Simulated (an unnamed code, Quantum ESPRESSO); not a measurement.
# Work function of Pb(111), 5 layers, part 3 of 6

How much energy does it take to lift an electron out of Pb(111), 5 layers, and how far do the settings matter?

Quantum ESPRESSO 7.5; plane-wave DFT, PBE, GBRV ultrasoft pseudopotentials; cross-check by the unnamed code with PAW datasets.

So far. Step 5 (Macroscopic average): Where the running mean is not flat inside, average.x's window, rounded to the grid, doesn't match the spacings there. Step 6 (Density by pp.x): The density integrates to 70.000 electrons, as the 70 of the input ask.

## Step 7: Projections on atomic orbitals

Projections on atomic orbitals tell which layers and orbitals hold the states near the zero of energy.

Contents of pdos.in:

```
&projwfc
  prefix = 'scf'
  outdir = './out'
  filpdos = 'pdos'
  Emin = -3.871
  Emax = 8.129
  DeltaE = 0.1
  ngauss = 0
  degauss = 0.01
/
```

The run is started by

```sh
$ OMP_NUM_THREADS=1 mpirun -n 4 projwfc.x -in pdos.in > pdos.out
```

What it wrote:

```text
[banner, memory and clock lines left out]
Program PROJWFC v.7.5 starts

          URL

     ./out/scf.save/

     IMPORTANT: XC functional enforced from input :
     Exchange-correlation= PBE
                           (   1   4   3   4   0   0   0)
     Any further DFT definition will be discarded
     Please, verify this is what you really want

     Check: negative core charge=   -0.000007

     negative rho (up, down):  8.604E-02 0.000E+00

     Gaussian broadening (read from input): ngauss,degauss=   0    0.010000

     Calling projwave ....
     one sub-group per band group will be used

     linear algebra parallelized on   4 procs

  Problem Sizes
  natomwfc =           45
  nx       =           23
  nbnd     =           42
  nkstot   =           19
  npwx     =         2147
  nkb      =           90

     Atomic states used for projection
     (read from pseudopotential files):

     state #   1: atom   1 (Pb ), wfc  1 (l=2 m= 1)
     state #   2: atom   1 (Pb ), wfc  1 (l=2 m= 2)
     state #   3: atom   1 (Pb ), wfc  1 (l=2 m= 3)
     state #   4: atom   1 (Pb ), wfc  1 (l=2 m= 4)
     state #   5: atom   1 (Pb ), wfc  1 (l=2 m= 5)
     state #   6: atom   1 (Pb ), wfc  2 (l=0 m= 1)
     state #   7: atom   1 (Pb ), wfc  3 (l=1 m= 1)
     state #   8: atom   1 (Pb ), wfc  3 (l=1 m= 2)
     state #   9: atom   1 (Pb ), wfc  3 (l=1 m= 3)
     state #  10: atom   2 (Pb ), wfc  1 (l=2 m= 1)
     state #  11: atom   2 (Pb ), wfc  1 (l=2 m= 2)
     state #  12: atom   2 (Pb ), wfc  1 (l=2 m= 3)
     state #  13: atom   2 (Pb ), wfc  1 (l=2 m= 4)
     state #  14: atom   2 (Pb ), wfc  1 (l=2 m= 5)
     state #  15: atom   2 (Pb ), wfc  2 (l=0 m= 1)
     state #  16: atom   2 (Pb ), wfc  3 (l=1 m= 1)
     state #  17: atom   2 (Pb ), wfc  3 (l=1 m= 2)
     state #  18: atom   2 (Pb ), wfc  3 (l=1 m= 3)
     state #  19: atom   3 (Pb ), wfc  1 (l=2 m= 1)
     state #  20: atom   3 (Pb ), wfc  1 (l=2 m= 2)
     state #  21: atom   3 (Pb ), wfc  1 (l=2 m= 3)
     state #  22: atom   3 (Pb ), wfc  1 (l=2 m= 4)
     state #  23: atom   3 (Pb ), wfc  1 (l=2 m= 5)
     state #  24: atom   3 (Pb ), wfc  2 (l=0 m= 1)
     state #  25: atom   3 (Pb ), wfc  3 (l=1 m= 1)
     state #  26: atom   3 (Pb ), wfc  3 (l=1 m= 2)
     state #  27: atom   3 (Pb ), wfc  3 (l=1 m= 3)
     state #  28: atom   4 (Pb ), wfc  1 (l=2 m= 1)
     state #  29: atom   4 (Pb ), wfc  1 (l=2 m= 2)
     state #  30: atom   4 (Pb ), wfc  1 (l=2 m= 3)
     state #  31: atom   4 (Pb ), wfc  1 (l=2 m= 4)
     state #  32: atom   4 (Pb ), wfc  1 (l=2 m= 5)
     state #  33: atom   4 (Pb ), wfc  2 (l=0 m= 1)
     state #  34: atom   4 (Pb ), wfc  3 (l=1 m= 1)
     state #  35: atom   4 (Pb ), wfc  3 (l=1 m= 2)
     state #  36: atom   4 (Pb ), wfc  3 (l=1 m= 3)
     state #  37: atom   5 (Pb ), wfc  1 (l=2 m= 1)
     state #  38: atom   5 (Pb ), wfc  1 (l=2 m= 2)
     state #  39: atom   5 (Pb ), wfc  1 (l=2 m= 3)
     state #  40: atom   5 (Pb ), wfc  1 (l=2 m= 4)
     state #  41: atom   5 (Pb ), wfc  1 (l=2 m= 5)
     state #  42: atom   5 (Pb ), wfc  2 (l=0 m= 1)
     state #  43: atom   5 (Pb ), wfc  3 (l=1 m= 1)
     state #  44: atom   5 (Pb ), wfc  3 (l=1 m= 2)
     state #  45: atom   5 (Pb ), wfc  3 (l=1 m= 3)

[... projections of each state ...]
Lowdin Charges:

     Atom #   1: total charge =  13.9656, s =  1.8346,
     Atom #   1: total charge =  13.9656, p =  2.1383, pz=  0.6954, px=  0.7215, py=  0.7215,
     Atom #   1: total charge =  13.9656, d =  9.9927, dz2=  1.9987, dxz=  1.9989, dyz=  1.9989, dx2-y2=  1.9981, dxy=  1.9981,
     Atom #   2: total charge =  13.9915, s =  1.8392,
     Atom #   2: total charge =  13.9915, p =  2.1610, pz=  0.7288, px=  0.7161, py=  0.7161,
     Atom #   2: total charge =  13.9915, d =  9.9913, dz2=  1.9980, dxz=  1.9985, dyz=  1.9985, dx2-y2=  1.9982, dxy=  1.9982,
     Atom #   3: total charge =  13.9747, s =  1.8369,
     Atom #   3: total charge =  13.9747, p =  2.1457, pz=  0.7162, px=  0.7148, py=  0.7148,
     Atom #   3: total charge =  13.9747, d =  9.9921, dz2=  1.9980, dxz=  1.9988, dyz=  1.9988, dx2-y2=  1.9982, dxy=  1.9982,
     Atom #   4: total charge =  13.9915, s =  1.8392,
     Atom #   4: total charge =  13.9915, p =  2.1610, pz=  0.7288, px=  0.7161, py=  0.7161,
     Atom #   4: total charge =  13.9915, d =  9.9913, dz2=  1.9980, dxz=  1.9985, dyz=  1.9985, dx2-y2=  1.9982, dxy=  1.9982,
     Atom #   5: total charge =  13.9656, s =  1.8346,
     Atom #   5: total charge =  13.9656, p =  2.1383, pz=  0.6954, px=  0.7215, py=  0.7215,
     Atom #   5: total charge =  13.9656, d =  9.9927, dz2=  1.9987, dxz=  1.9989, dyz=  1.9989, dx2-y2=  1.9981, dxy=  1.9981,
     Spilling Parameter:   0.0016
```

This step gave:

```
spilling of the projection : 0.0016
```

Projected DOS an atom over height of the atomic layer and energy from the Fermi level. Columns are the atomic layers from the bottom up.

Values in states/eV, 22 rows by 5 columns, each cell a mean:
```
0.85 0.60 0.83 0.60 0.85
0.58 0.42 0.48 0.42 0.58
0.69 0.53 0.58 0.53 0.69
0.72 0.48 0.69 0.48 0.72
0.51 0.39 0.40 0.39 0.51
0.54 0.52 0.44 0.52 0.54
0.63 0.53 0.44 0.53 0.63
0.77 0.70 0.59 0.70 0.77
0.78 0.90 0.99 0.90 0.78
0.47 0.60 0.65 0.60 0.47
0.31 0.39 0.31 0.39 0.31
0.14 0.23 0.28 0.23 0.14
0.02 0.03 0.05 0.03 0.02
0.00 0.00 0.00 0.00 0.00
0.00 0.00 0.00 0.00 0.00
0.00 0.00 0.00 0.00 0.00
0.00 0.00 0.00 0.00 0.00
0.00 0.00 0.00 0.00 0.00
0.04 0.05 0.05 0.05 0.04
0.74 0.81 0.65 0.81 0.74
0.71 0.60 0.61 0.60 0.71
0.63 0.58 0.73 0.58 0.63
```
Columns: height of the atomic layer (Å) from 7.88 to 19.6; rows upwards: energy from the Fermi level (eV) from -8.00 to 1.40.

The atomic orbitals miss 0.2 % of the occupied states; for empty states the projections can miss much more.

## Step 8: Ground state: open boundaries by the effective screening medium

The effective screening medium with bc1 puts vacuum on both sides and removes the images along the normal. The slab must sit about z = 0, symmetry is kept, and the .esm1 file holds the planar potential.

Contents of esm.in:

```
&control
  prefix = 'esm'
  outdir = './out'
  pseudo_dir = './pseudo'
  calculation = 'scf'
  tprnfor = .true.
/
&system
  ibrav = 0
  nat = 5
  ntyp = 1
  ecutwfc = 40
  ecutrho = 200
  occupations = 'smearing'
  smearing = 'mv'
  degauss = 0.02
  assume_isolated = 'esm'
  esm_bc = 'bc1'
/
&electrons
  conv_thr = 1e-07
  mixing_beta = 0.4
  electron_maxstep = 120
  mixing_mode = 'local-TF'
/
ATOMIC_SPECIES
  Pb  207.2000  pb_pbe_v1.uspp.F.UPF
CELL_PARAMETERS angstrom
  3.50017856687341 0.00000000000000 0.00000000000000
  1.75008928343671 3.03124355669418 0.00000000000000
  0.00000000000000 0.00000000000000 27.43153532995459
ATOMIC_POSITIONS crystal
  Pb  0.666666666700 0.666666666700 -0.212909734900
  Pb  0.000000000000 0.000000000000 -0.109821178900
  Pb  0.333333333300 0.333333333300 0.000000000000
  Pb  0.666666666700 0.666666666700 0.109821178900
  Pb  0.000000000000 0.000000000000 0.212909734900
K_POINTS automatic
  12 12 1 0 0 0
```

The run is started by

```sh
$ OMP_NUM_THREADS=1 mpirun -n 4 pw.x -nk 4 -in esm.in > esm.out
```

What it wrote:

```text
[banner, memory and clock lines left out]
Program PWSCF v.7.5 starts
[citation notice left out]

[...]
Message from routine setup:
[...]
bravais-lattice index     =            0
     lattice parameter (alat)  =       6.6144  a.u.
     unit-cell volume          =    1964.0736 (a.u.)^3
     number of atoms/cell      =            5
     number of atomic types    =            1
     number of electrons       =        70.00
     number of Kohn-Sham states=           42
     kinetic-energy cutoff     =      40.0000  Ry
     charge density cutoff     =     200.0000  Ry
     scf convergence threshold =      1.0E-07
     mixing beta               =       0.4000
     number of iterations used =            8  local-TF  mixing
     Exchange-correlation= SLA  PW   PBE  PBE
                           (   1   4   3   4   0   0   0)

     Effective Screening Medium Method
     Boundary Conditions: Vacuum-Slab-Vacuum
     total charge in unit cell        =   0.0000
     grid points for fit at edges     =        4

[...]
PseudoPot. # 1 for Pb read from file:
     ./pseudo/pb_pbe_v1.uspp.F.UPF
     Pseudo is Ultrasoft + core correction, Zval = 14.0
     Generated by new atomic code, or converted to UPF format
     Using radial grid of  899 points,  6 beta functions with:
                l(1) =   0
                l(2) =   0
                l(3) =   1
                l(4) =   1
                l(5) =   2
                l(6) =   2
     Q(r) pseudized with  6 coefficients,  rinner =    1.000   1.000   1.000
                                                       1.000   1.000

     atomic species   valence    mass     pseudopotential
     Pb               14.00   207.20000     Pb( 1.00)

     12 Sym. Ops., with inversion, found ( 6 have fractional translation)

[...]
number of k points=    19  Marzari-Vanderbilt smearing, width (Ry)=  0.0200
[...]
Dense  grid:    93719 G-vectors     FFT dimensions: (  30,  30, 240)

     Smooth grid:    66971 G-vectors     FFT dimensions: (  27,  27, 216)

     Check: negative core charge=   -0.000007

     Initial potential from superposition of free atoms

     starting charge      69.9882, renormalised to      70.0000

     negative rho (up, down):  8.393E-02 0.000E+00
     Starting wfcs are   45 randomized atomic wfcs

     Self-consistent Calculation

     iteration #  1     ecut=    40.00 Ry     beta= 0.40
     Davidson diagonalization with overlap
     ethr =  1.00E-02,  avg # of iterations =  1.0

     Threshold (ethr) on eigenvalues was too large:
     Diagonalizing with lowered threshold

     Davidson diagonalization with overlap
     c_bands:  1 eigenvalues not converged
     c_bands:  4 eigenvalues not converged
     c_bands:  3 eigenvalues not converged
     c_bands:  1 eigenvalues not converged
     ethr =  2.20E-05,  avg # of iterations = 18.8

     negative rho (up, down):  8.231E-02 0.000E+00

     total energy              =    -820.75895367 Ry
     estimated scf accuracy    <       0.05598064 Ry

     iteration #  2     ecut=    40.00 Ry     beta= 0.40
[...]
negative rho (up, down):  7.983E-02 0.000E+00

[...]
total energy              =    -820.75132306 Ry
     estimated scf accuracy    <       0.03768128 Ry

     iteration #  3     ecut=    40.00 Ry     beta= 0.40
[...]
c_bands:  1 eigenvalues not converged
[...]
negative rho (up, down):  8.082E-02 0.000E+00

[...]
total energy              =    -820.75551379 Ry
     estimated scf accuracy    <       0.00262531 Ry

     iteration #  4     ecut=    40.00 Ry     beta= 0.40
[...]
c_bands:  3 eigenvalues not converged
     c_bands:  5 eigenvalues not converged
     c_bands:  4 eigenvalues not converged
     c_bands:  2 eigenvalues not converged
     c_bands:  1 eigenvalues not converged
[...]
negative rho (up, down):  8.118E-02 0.000E+00

[...]
total energy              =    -820.75740490 Ry
     estimated scf accuracy    <       0.00202946 Ry

     iteration #  5     ecut=    40.00 Ry     beta= 0.40
[...]
c_bands:  2 eigenvalues not converged
     c_bands:  2 eigenvalues not converged
     c_bands:  4 eigenvalues not converged
     c_bands:  1 eigenvalues not converged
[...]
negative rho (up, down):  8.615E-02 0.000E+00

[...]
total energy              =    -820.75857155 Ry
     estimated scf accuracy    <       0.00157907 Ry

     iteration #  6     ecut=    40.00 Ry     beta= 0.40
[...]
c_bands:  2 eigenvalues not converged
     c_bands:  3 eigenvalues not converged
     c_bands:  2 eigenvalues not converged
     c_bands:  2 eigenvalues not converged
     c_bands:  1 eigenvalues not converged
[...]
negative rho (up, down):  8.536E-02 0.000E+00

[...]
total energy              =    -820.75996528 Ry
     estimated scf accuracy    <       0.01346528 Ry

[...]
iteration # 23     ecut=    40.00 Ry     beta= 0.40
[...]
c_bands:  2 eigenvalues not converged
[...]
negative rho (up, down):  8.606E-02 0.000E+00

[...]
total energy              =    -820.75540295 Ry
     estimated scf accuracy    <       0.00000161 Ry

     iteration # 24     ecut=    40.00 Ry     beta= 0.40
[...]
negative rho (up, down):  8.618E-02 0.000E+00

[...]
total energy              =    -820.75539833 Ry
     estimated scf accuracy    <       0.00000106 Ry

     iteration # 25     ecut=    40.00 Ry     beta= 0.40
[...]
negative rho (up, down):  8.602E-02 0.000E+00

[...]
total energy              =    -820.75540347 Ry
     estimated scf accuracy    <       0.00000130 Ry

     iteration # 26     ecut=    40.00 Ry     beta= 0.40
[...]
negative rho (up, down):  8.605E-02 0.000E+00

[...]
End of self-consistent calculation

          k = 0.0000 0.0000 0.0000 (  8445 PWs)   bands (ev):

   -20.9075 -20.9032 -20.9026 -20.8694 -20.8694 -20.8485 -20.8485 -20.8473
   -20.8473 -20.8353 -20.8335 -20.8217 -20.8217 -20.8118 -20.8118 -20.7249
   -20.7249 -20.7230 -20.7230 -20.7187 -20.7187 -20.6224 -20.6224 -20.6071
   -20.6071 -15.2134 -14.9215 -14.1624 -13.1428 -12.4681  -7.3723  -6.0504
    -4.0913  -2.0083  -0.6454  -0.4539   0.8485   0.8849   2.0616   2.0617
     2.2827   2.2832

          k = 0.0000 0.0962 0.0000 (  8467 PWs)   bands (ev):

   -20.9008 -20.8967 -20.8963 -20.8717 -20.8540 -20.8537 -20.8534 -20.8333
   -20.8318 -20.8295 -20.8243 -20.8190 -20.8096 -20.8081 -20.7988 -20.7380
   -20.7320 -20.7280 -20.7221 -20.7181 -20.7148 -20.6304 -20.6223 -20.6174
   -20.6067 -15.0956 -14.8039 -14.0484 -13.0366 -12.3707  -7.2400  -5.9317
    -3.9980  -1.9397  -0.5561  -0.3526   0.7048   0.8770   0.9024   1.0861
     1.5749   1.6141

[...]
the Fermi energy is    -3.7424 ev

!    total energy              =    -820.75540282 Ry
     estimated scf accuracy    <       0.00000004 Ry
     smearing contrib. (-TS)   =      -0.00098497 Ry
     internal energy E=F+TS    =    -820.75441784 Ry

     The total energy is F=E-TS. E is the sum of the following terms:
     one-electron contribution =   14654.07542863 Ry
     hartree contribution      =   -7311.99569649 Ry
     xc contribution           =    -316.84068063 Ry
     ewald contribution        =   -7845.99346934 Ry

     convergence has been achieved in  26 iterations

     negative rho (up, down):  8.605E-02 0.000E+00

     Forces acting on atoms (cartesian axes, Ry/au):

     atom    1 type  1   force =     0.00000000    0.00000000   -0.00064146
     atom    2 type  1   force =     0.00000000    0.00000000    0.00077983
     atom    3 type  1   force =     0.00000000    0.00000000    0.00000000
     atom    4 type  1   force =     0.00000000    0.00000000   -0.00077983
     atom    5 type  1   force =     0.00000000    0.00000000    0.00064146

     Total force =     0.001428     Total SCF correction =     0.001453
     SCF correction compared to forces is large: reduce conv_thr to get better values

[...]
```

This step gave:

| Quantity | Value |
| --- | --- |
| Fermi energy | -3.742 eV |
| vacuum line at the lower end of the cell, over the Fermi level | 3.742 eV |
| vacuum line at the upper end of the cell, over the Fermi level | 3.742 eV |

The potential energy, planar mean oscillates, so the rows of the table below give means over windows of 2.97 Å about each position, cut where the curve ends. Its maxima inside the range that stand out by 2 % of the span (Å: eV): -4.5: 1.02, -1.5: 1.61, 1.5: 1.61, 4.5: 1.02. Its minima: -5.8: -16.2, -3.0: -16.2, 0.0: -16.3, 3.0: -16.2, 5.8: -16.2.

Electrostatic potential energy of an electron; zero at the Fermi level. Potential energy, planar mean against z; means over each step:

| z (Å) | potential energy, planar mean (eV) |
| --- | --- |
| -12.24 | 3.74 |
| -9.27 | 3.67 |
| -6.29 | -5.86 |
| -3.32 | -6.38 |
| -0.35 | -6.25 |
| 2.62 | -6.22 |
| 5.59 | -6.34 |
| 8.56 | 3.39 |
| 11.53 | 3.74 |

The vacuum levels are read from the outermost 0.7 Å of the cell on either side.

The run needed 26 iterations to bring the estimated error under 1e-07 Ry; the largest force on any atom, held or free, is 0.02 eV/Å.

The upper level is 3.742 eV against 3.742 eV from the periodic run.

[end of part 3 of 6]

[Logs are printed without paths, hosts, clocks, repeated set-up lines and the standing remarks that a program may print on its own settings, such as how far it seeks lower states.]

[Hosts, paths, dates, database ids (printed as entryN), source tags and the programs' standing remarks are cut or masked in the printed files.]

[Maps of the electrostatic potential energy from the unnamed code leave out the sawtooth potential of an applied field or a dipole correction, so their vacuum need not be flat; planar profiles and work functions include it.]
